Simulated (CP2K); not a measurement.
# Core excitations of methanol

Wanted: line positions and strengths at the C K and O K edges of methanol.

Calculated with CP2K 2026.2; linear-response TDDFT with core-valence separation, all-electron GAPW.

## (1) The starting structure

Bond lengths: C1–O2 1.416 Å, C1–H3 1.093 Å, C1–H4 1.093 Å, C1–H5 1.093 Å, O2–H6 0.972 Å. Angles: C1–O2–H6 107.1°, O2–C1–H3 109.5°, O2–C1–H4 109.0°, O2–C1–H5 109.5°, H3–C1–H4 109.4°, H3–C1–H5 110.1°, H4–C1–H5 109.4°.

## (2) Relaxing the start structure

The start structure is a rough guess, built from the bonding pattern.

run.inp

```
&GLOBAL
  PROJECT mol
  RUN_TYPE GEO_OPT
  PRINT_LEVEL LOW
  PREFERRED_DIAG_LIBRARY SCALAPACK
&END GLOBAL
&MOTION
  &GEO_OPT
    OPTIMIZER BFGS
    MAX_ITER 60
    MAX_FORCE 6.0E-4
    MAX_DR 6.0E-3
    RMS_DR 3.0E-3
  &END GEO_OPT
&END MOTION
&FORCE_EVAL
  &DFT
    BASIS_SET_FILE_NAME BASIS_MOLOPT_UZH
    POTENTIAL_FILE_NAME POTENTIAL_UZH
    CHARGE 0
    &MGRID
      CUTOFF 320
      REL_CUTOFF 40
    &END MGRID
    &SCF
      EPS_SCF 1.0E-6
      MAX_SCF 60
    &END SCF
    &XC
      &XC_FUNCTIONAL PBE
      &END XC_FUNCTIONAL
    &END XC
  &END DFT
  &SUBSYS
    &CELL
      ABC 10 10 10
      PERIODIC XYZ
    &END CELL
    &TOPOLOGY
      &CENTER_COORDINATES
      &END CENTER_COORDINATES
    &END TOPOLOGY
    &COORD
      C    -0.371100   -0.002200    0.009400
      O     0.912900   -0.439400   -0.396400
      H    -0.467600   -0.108200    1.092700
      H    -1.128000   -0.617000   -0.483400
      H    -0.509200    1.042700   -0.279000
      H     1.563000    0.124200    0.056700
    &END COORD
    &KIND C
      BASIS_SET TZV2P-MOLOPT-PBE-GTH-q4
      POTENTIAL GTH-PBE-q4
    &END KIND
    &KIND O
      BASIS_SET TZV2P-MOLOPT-PBE-GTH-q6
      POTENTIAL GTH-PBE-q6
    &END KIND
    &KIND H
      BASIS_SET TZV2P-MOLOPT-PBE-GTH-q1
      POTENTIAL GTH-PBE-q1
    &END KIND
  &END SUBSYS
&END FORCE_EVAL
```

On the command line:

```bash
OMP_NUM_THREADS=2 cp2k.psmp -i run.inp -o run.out
```

Numbers of over 12 decimals in the logs are rounded to 6 here.

The program printed:

```text
 [... set-up and first SCF ...]
    12 DIIS/Diag.  0.87E-06    0.4     0.00000086       -24.0812154728 -3.53E-11
  *** SCF run converged in    12 steps ***
  Electronic density on regular grids:        -14.0000000312       -0.0000000312
  Core density on regular grids:               13.9999999992       -0.0000000008
  Total charge density on r-space grids:       -0.0000000320
  Total charge density g-space grids:          -0.0000000320
  Overlap energy of the core charge distribution:               9.19039e-07
[...]
Total charge density on r-space grids:        0.0000001229
  Total charge density g-space grids:           0.0000001229
  Overlap energy of the core charge distribution:               7.4284e-07
  Self energy of the core charge distribution:                -60.498597
  Core Hamiltonian energy:                                     18.050108
  Hartree energy:                                              25.046299
  Exchange-correlation energy:                                 -6.680593
  Total energy:                                               -24.082781
 ENERGY| Total FORCE_EVAL ( QS ) energy [hartree]            -24.082781
```

Wall time 42 s (2 threads of Arm Neoverse V1, shared host); peak memory 0.59 GiB.

The optimisation converged. Bond lengths (Å): C1–O2 1.438, C–H 1.097 to 1.103, O–H 0.971.

## (3) C K edge, PBEh(45%), aug-cc-pVTZ

One atom of each bonding pattern is excited: C1 (bonded to O and 3 H).

run.inp

```
&GLOBAL
  PROJECT mol
  RUN_TYPE ENERGY
  PRINT_LEVEL LOW
  PREFERRED_DIAG_LIBRARY SCALAPACK
&END GLOBAL
&FORCE_EVAL
  &DFT
    BASIS_SET_FILE_NAME EMSL_BASIS_SETS
    POTENTIAL_FILE_NAME POTENTIAL
    AUTO_BASIS RI_XAS MEDIUM
    CHARGE 0
    &MGRID
      CUTOFF 300
      REL_CUTOFF 50
      NGRIDS 5
    &END MGRID
    &QS
      METHOD GAPW
    &END QS
    &POISSON
      PERIODIC NONE
      PSOLVER WAVELET
    &END POISSON
    &SCF
      SCF_GUESS ATOMIC
      EPS_SCF 1.0E-07
      MAX_SCF 60
    &END SCF
    &XC
      &XC_FUNCTIONAL
        &HYB_GGA_XC_PBEH
          _BETA 0.45
        &END HYB_GGA_XC_PBEH
      &END XC_FUNCTIONAL
      &HF
        FRACTION 0.45
        &MEMORY
          MAX_MEMORY 3000
        &END MEMORY
      &END HF
    &END XC
    &XAS_TDP
      &DONOR_STATES
        DEFINE_EXCITED BY_INDEX
        ATOM_LIST 1
        STATE_TYPES 1s
        N_SEARCH 2
        LOCALIZE
      &END DONOR_STATES
      TAMM_DANCOFF T
      N_EXCITED 30
      GRID C 150 200
      &KERNEL
        RI_REGION 3
        &XC_FUNCTIONAL
          &HYB_GGA_XC_PBEH
            _BETA 0.45
          &END HYB_GGA_XC_PBEH
        &END XC_FUNCTIONAL
        &EXACT_EXCHANGE
          FRACTION 0.45
        &END EXACT_EXCHANGE
      &END KERNEL
    &END XAS_TDP
    &LOCALIZE
    &END LOCALIZE
  &END DFT
  &SUBSYS
    &CELL
      ABC 11 11 11
      PERIODIC NONE
    &END CELL
    &TOPOLOGY
      &CENTER_COORDINATES
      &END CENTER_COORDINATES
    &END TOPOLOGY
    &COORD
      C    -0.365897    0.009493    0.020126
      O     0.927604   -0.435203   -0.422239
      H    -0.495652   -0.107296    1.109036
      H    -1.101788   -0.626475   -0.486897
      H    -0.560214    1.059354   -0.256582
      H     1.595947    0.100126    0.036557
    &END COORD
    &KIND C
      BASIS_SET aug-cc-pVTZ
      POTENTIAL ALL
    &END KIND
    &KIND O
      BASIS_SET aug-cc-pVTZ
      POTENTIAL ALL
    &END KIND
    &KIND H
      BASIS_SET aug-cc-pVTZ
      POTENTIAL ALL
    &END KIND
  &END SUBSYS
&END FORCE_EVAL
```

The program printed:

```text
[banner, memory and clock lines left out]
 [... set-up lines ...]
 [... banner ...]
 TOTAL NUMBERS AND MAXIMUM NUMBERS
  Total number of            - Atomic kinds:                                   3
                             - Atoms:                                          6
                             - Shell sets:                                    62
                             - Shells:                                        64
                             - Primitive Cartesian functions:                 88
                             - Cartesian basis functions:                    210
                             - Spherical basis functions:                    184
  Maximum angular momentum of the orbital basis functions:                     3
 SCF PARAMETERS         Density guess:                                    ATOMIC
                        max_scf:                                              60
                        max_scf_history:                                       0
                        max_diis:                                              4
                        eps_scf:                                        1.00E-07
                        eps_scf_history:                                0.00E+00
                        eps_diis:                                       1.00E-01
                        eps_eigval:                                     1.00E-05
                        level_shift [a.u.]:                             0.000000
                        Mixing method:                           DIRECT_P_MIXING
                        No outer SCF
 Extrapolation method: initial_guess
 Number of electrons:                                                         18
 Number of occupied orbitals:                                                  9
 Number of molecular orbitals:                                                 9
 Number of orbital functions:                                                184
 Number of independent orbital functions:                                    184
 SCF WAVEFUNCTION OPTIMIZATION
  Step     Update method      Time    Convergence         Total energy    Change
     1 P_Mix/Diag. 0.40E+00   11.5     0.20819240      -115.8186140359 -1.16E+02
     2 P_Mix/Diag. 0.40E+00    2.0     0.14710731      -115.6805561525  1.38E-01
     3 P_Mix/Diag. 0.40E+00    1.9     0.10090037      -115.6397407533  4.08E-02
     4 P_Mix/Diag. 0.40E+00    1.9     0.06603736      -115.6317994009  7.94E-03
     5 DIIS/Diag.  0.54E-02    2.0     0.04745941      -115.6332104468 -1.41E-03
     6 DIIS/Diag.  0.24E-02    1.9     0.00081742      -115.6444577937 -1.12E-02
     7 DIIS/Diag.  0.37E-02    1.9     0.00138404      -115.6444411181  1.67E-05
     8 DIIS/Diag.  0.10E-02    1.9     0.00051647      -115.6444662553 -2.51E-05
     9 DIIS/Diag.  0.72E-04    1.9     0.00003867      -115.6444675706 -1.32E-06
    10 DIIS/Diag.  0.33E-04    1.9     0.00000879      -115.6444675754 -4.85E-09
    11 DIIS/Diag.  0.17E-04    1.9     0.00000207      -115.6444675757 -2.44E-10
    12 DIIS/Diag.  0.19E-05    1.9     0.00000097      -115.6444675758 -7.76E-11
    13 DIIS/Diag.  0.60E-06    1.9     0.00000023      -115.6444675758 -2.30E-12
    14 DIIS/Diag.  0.21E-06    1.9     0.00000004      -115.6444675758 -2.98E-13
  *** SCF run converged in    14 steps ***
  Electronic density on regular grids:        -14.1550753327        3.8449246673
  Core density on regular grids:               18.0000000000       -0.0000000000
  Hard and soft densities (Lebedev):         -104.9038163518     -101.0588919870
  Total Rho_soft + Rho1_hard - Rho1_soft      -17.9999996975
  Total charge density (r-space):               0.0000003025
  Total Rho_soft + Rho0_soft (g-space):         0.0000002122
  Overlap energy of the core charge distribution:               2.02955e-06
  Self energy of the core charge distribution:               -107.664763
  Core Hamiltonian energy:                                    -11.761000
  Hartree energy:                                              34.341138
  Exchange-correlation energy:                                 -3.952603
  Hartree-Fock Exchange energy:                                -6.662294
  GAPW| Exc from hard and soft atomic rho1:                    -4.749790
  GAPW| local Eh = 1 center integrals:                        -15.195158
  Total energy:                                              -115.644468
  !===========================================================================!
  !                              XAS TDP                                      !
  !    Starting TDDFPT driven X-rays absorption spectroscopy calculations     !
  !===========================================================================!
  # Create and initialize the XAS_TDP environment
 LOCALIZE| The spread relative to a set of orbitals is computed
 LOCALIZE| Orbitals to be localized: Those with index between          1 and        2
 LOCALIZE| Spread defined by the Berry phase operator
 LOCALIZE| Optimal unitary transformation generated by Jacobi algorithm
  XAS_TDP| Reference calculation: Restricted Closed-Shell Kohn-Sham
  XAS_TDP| Tamm-Dancoff Approximation (TDA): On
  XAS_TDP| Transition Dipole Representation: VELOCITY
  XAS_TDP| EPS_PGF_XAS: 1.0E-05 (= EPS_PGF_ORB)
  XAS_TDP| EPS_FILTER: 1.0E-10
  XAS_TDP| Radial Grid(s) Info: Kind,  na,  nr
                                   C, 150, 200
  XAS_TDP| RI Region's Radius:  3.00 Ang
  XAS_TDP| XC Kernel Functional(s) used for the kernel:
 [... set-up lines ...]
  XAS_TDP| Exact Exchange Kernel: Yes
  EXACT_EXCHANGE| Scale: 0.450
  EXACT_EXCHANGE| Potential : Coulomb
  EXACT_EXCHANGE| EPS_SCREENING: 1.0E-08
  XAS_TDP| Overlap matrix occupation:  1.00
  # Localizing core orbitals for better identification
    Spread Functional     sum_in -w_i ln(|z_in|^2)    sum_in w_i(1-|z_in|^2)
                          sum_in w_i(1-|z_in|^2)/n
    Initial Spread (Berry) :                 0.1520666456        0.1518753433
                                             0.0759376717
    Localization by iterative Jacobi rotation
    Localization  for spin   1 converged in      1 iterations
    Spread Functional     sum_in -w_i ln(|z_in|^2)    sum_in w_i(1-|z_in|^2)
                          sum_in w_i(1-|z_in|^2)/n
    Total Spread (Berry) :                   0.1520666391        0.1518753369
                                             0.0759376685
  # Diagonalize localized MOs wrt the KS matrix in the subspace of each excited
    atom for better donor state identification.
  # Assign the relevant subset of the    2  lowest energy MOs to excited atoms
                    Associated    Associated        Distance to   MO spread (Ang^2)
  Spin  MO index    atom index     atom kind    MO center (Ang)   -w_i ln(|z_ij|^2)
     1         2             1             C          1.004E-04           2.759E-02
  # Integrating the xc kernel on the atomic grids ...
      Excited atom, natoms in RI_REGION:
                 1                    6
  # Computing the RI 3-center Coulomb integrals ...
  # Computing the RI 3-center Exchange integrals for batch    1(/   1) of 1 atoms of kind: C
  # Start of calculations for donor state of type 1s for atom   1 of kind C
    The following localized MO(s) have been associated with the donor state(s)
    based on the overlap with the components of a minimal STO basis:
                                             Spin   MO index     overlap(sum)
                                                1          2          1.00242
    The next best overlap for spin 1 is 0.00000 for MO with index    1
    Mulliken population analysis retricted to the associated MO(s) yields:
                                                  Spin  MO index     charge
                                                     1         2      1.003
    Calculations done:
    First singlet XAS excitation energy (eV):                284.207535
  !===========================================================================!
  !     End of TDDFPT driven X-rays absorption spectroscopy calculations      !
  !===========================================================================!
 ENERGY| Total FORCE_EVAL ( QS ) energy [hartree]           -115.644468
```

Run time: 43 s. Hardware: 2 threads; peak memory 1.9 GiB.

184 basis functions. The leading line of an atom is its first one with 35 % of the strongest within 2.5 eV of its lowest line over the strength cut. The first lines with a strength over 0.0015, states within 0.01 eV together:

| atom | energy (eV) | states | strength, one atom |
| --- | --- | --- | --- |
| C1 (bonded to O and 3 H) | 284.21 | 1 | 0.0210 |
|  | 284.95 | 1 | 0.0029 |
|  | 285.43 | 1 | 0.0246 |
|  | 285.48 | 1 | 0.0237 |
|  | 286.46 | 1 | 0.0129 |
|  | 286.99 | 1 | 0.0041 |
|  | 287.27 | 1 | 0.0130 |

On this uncorrected scale the thresholds (GW2X ionisation energy less its shift, from the run below) lie at C1 286.8 eV; lines above them are discretised continuum.

Broadened with Gaussians of full width 0.5 eV, alike atoms added (oscillator strength per eV; rows of zeros left out):

| E (eV) | sum |
| --- | --- |
| 283.75 | 0.004 |
| 284.00 | 0.024 |
| 284.25 | 0.039 |
| 284.50 | 0.016 |
| 284.75 | 0.005 |
| 285.00 | 0.015 |
| 285.25 | 0.060 |
| 285.50 | 0.088 |
| 285.75 | 0.034 |
| 286.00 | 0.006 |
| 286.25 | 0.015 |
| 286.50 | 0.024 |
| 286.75 | 0.015 |
| 287.00 | 0.022 |
| 287.25 | 0.050 |
| 287.50 | 0.076 |
| 287.75 | 0.058 |
| 288.00 | 0.018 |
| 288.25 | 0.012 |
| 288.50 | 0.015 |
| 288.75 | 0.008 |
| 289.00 | 0.002 |
| 290.00 | 0.002 |
| 290.25 | 0.002 |
| 290.50 | 0.002 |
| 290.75 | 0.007 |
| 291.00 | 0.015 |
| 291.25 | 0.020 |
| 291.50 | 0.027 |
| 291.75 | 0.034 |
| 292.00 | 0.031 |
| 292.25 | 0.012 |
| 292.50 | 0.010 |
| 292.75 | 0.032 |
| 293.00 | 0.053 |
| 293.25 | 0.034 |
| 293.50 | 0.008 |
| 293.75 | 0.003 |
| 294.00 | 0.001 |
| 294.25 | 0.002 |
| 294.50 | 0.006 |
| 294.75 | 0.004 |
| 295.00 | 0.001 |

## (4) GW2X correction, C K edge

Changed: GW2X switched on. The orbitals of the earlier run with this functional and basis are copied in, so most of the SCF is skipped.

run.inp: that of step 3 with these lines changed.

```diff
@@ -25,3 +25,3 @@
     &SCF
-      SCF_GUESS ATOMIC
+      SCF_GUESS RESTART
       EPS_SCF 1.0E-07
@@ -64,2 +64,4 @@
       &END KERNEL
+      &GW2X
+      &END GW2X
     &END XAS_TDP
```

The program printed:

```text
 [... SCF ...]
 Total energy:                                              -115.644468
 [...]
  # Start of calculations for donor state of type 1s for atom   1 of kind C
    The following localized MO(s) have been associated with the donor state(s)
    based on the overlap with the components of a minimal STO basis:
                                             Spin   MO index     overlap(sum)
                                                1          2          1.00242
    The next best overlap for spin 1 is 0.00000 for MO with index    1
    Mulliken population analysis retricted to the associated MO(s) yields:
                                                  Spin  MO index     charge
                                                     1         2      1.003
    - GW2X correction for donor MO with spin  1 and MO index    2:
                             iteration                convergence (eV)
                                     1                       12.101429
                                     2                        1.396297
                                     3                        0.008815
      Final GW2X shift for this donor MO (eV):   5.559488
    Calculations done:
    First singlet XAS excitation energy (eV):                289.767018
    Ionization potentials for XPS (GW2X):                    292.370071
  !===========================================================================!
  !     End of TDDFPT driven X-rays absorption spectroscopy calculations      !
  !===========================================================================!
 ENERGY| Total FORCE_EVAL ( QS ) energy [hartree]           -115.084877
```

Elapsed: 20 s, on 2 threads; peak memory 2 GiB.

The closing ENERGY line (-115.085 Ha) differs from the SCF total energy (-115.644 Ha); it is printed after the GW2X step and isn't used here.

Against PBEh(45%) in aug-cc-pVTZ, the leading line moves by +5.56 eV, to 289.77 eV.

| atom | GW2X shift (eV) | core ionisation energy (eV) | leading line (eV) | term value (eV) |
| --- | --- | --- | --- | --- |
| C1 | 5.56 | 292.37 | 289.77 | 2.60 |

## (5) O K edge, PBEh(45%), aug-cc-pVTZ

One atom of each bonding pattern is excited: O2 (bonded to C and H).

run.inp: that of step 4 with these lines changed.

```diff
@@ -45,3 +45,3 @@
         DEFINE_EXCITED BY_INDEX
-        ATOM_LIST 1
+        ATOM_LIST 2
         STATE_TYPES 1s
@@ -52,3 +52,3 @@
       N_EXCITED 30
-      GRID C 150 200
+      GRID O 150 200
       &KERNEL
@@ -64,4 +64,2 @@
       &END KERNEL
-      &GW2X
-      &END GW2X
     &END XAS_TDP
```

The program printed:

```text
 [... SCF ...]
 Total energy:                                              -115.644468
 [...]
  # Start of calculations for donor state of type 1s for atom   2 of kind O
    The following localized MO(s) have been associated with the donor state(s)
    based on the overlap with the components of a minimal STO basis:
                                             Spin   MO index     overlap(sum)
                                                1          1          0.99893
    The next best overlap for spin 1 is 0.00000 for MO with index    1
    Mulliken population analysis retricted to the associated MO(s) yields:
                                                  Spin  MO index     charge
                                                     1         1      0.999
    Calculations done:
    First singlet XAS excitation energy (eV):                529.648466
  !===========================================================================!
  !     End of TDDFPT driven X-rays absorption spectroscopy calculations      !
  !===========================================================================!
 ENERGY| Total FORCE_EVAL ( QS ) energy [hartree]           -115.644468
```

Wall time 19 s (2 threads); peak memory 1.8 GiB.

184 basis functions. The leading line of an atom is its first one with 35 % of the strongest within 2.5 eV of its lowest line over the strength cut. The first lines with a strength over 0.0015, states within 0.01 eV together:

| atom | energy (eV) | states | strength, one atom |
| --- | --- | --- | --- |
| O2 (bonded to C and H) | 529.65 | 1 | 0.0154 |
|  | 531.13 | 1 | 0.0190 |
|  | 531.81 | 1 | 0.0108 |
|  | 532.35 | 1 | 0.0103 |
|  | 532.60 | 1 | 0.0088 |
|  | 533.40 | 1 | 0.0107 |
|  | 533.48 | 1 | 0.0081 |

On this uncorrected scale the thresholds (GW2X ionisation energy less its shift, from the run below) lie at O2 532.7 eV; lines above them are discretised continuum.

Broadened with Gaussians of full width 0.5 eV, alike atoms added (oscillator strength per eV; rows of zeros left out):

| E (eV) | sum |
| --- | --- |
| 529.25 | 0.005 |
| 529.50 | 0.023 |
| 529.75 | 0.026 |
| 530.00 | 0.007 |
| 530.25 | 0.001 |
| 530.75 | 0.007 |
| 531.00 | 0.029 |
| 531.25 | 0.031 |
| 531.50 | 0.015 |
| 531.75 | 0.021 |
| 532.00 | 0.021 |
| 532.25 | 0.025 |
| 532.50 | 0.030 |
| 532.75 | 0.016 |
| 533.00 | 0.007 |
| 533.25 | 0.024 |
| 533.50 | 0.035 |
| 533.75 | 0.018 |
| 534.00 | 0.012 |
| 534.25 | 0.012 |
| 534.50 | 0.010 |
| 534.75 | 0.007 |
| 535.00 | 0.002 |
| 536.50 | 0.001 |
| 536.75 | 0.003 |
| 537.00 | 0.008 |
| 537.25 | 0.014 |
| 537.50 | 0.012 |
| 537.75 | 0.013 |
| 538.00 | 0.010 |
| 538.25 | 0.007 |
| 538.50 | 0.005 |
| 538.75 | 0.008 |
| 539.00 | 0.016 |
| 539.25 | 0.010 |
| 539.50 | 0.004 |
| 539.75 | 0.003 |
| 540.00 | 0.004 |
| 540.25 | 0.008 |
| 540.50 | 0.014 |
| 540.75 | 0.022 |

(Continued in part 2 of 3.)

[Banner, clock and machine lines of the logs are left out without a mark of their own.]

[Logs are printed without paths, hosts, clocks, repeated set-up lines and the standing remarks that a program may print on its own settings, such as how far it seeks lower states.]

[Hosts, paths, dates, database ids (printed as entryN), source tags and the programs' standing remarks are cut or masked in the printed files.]
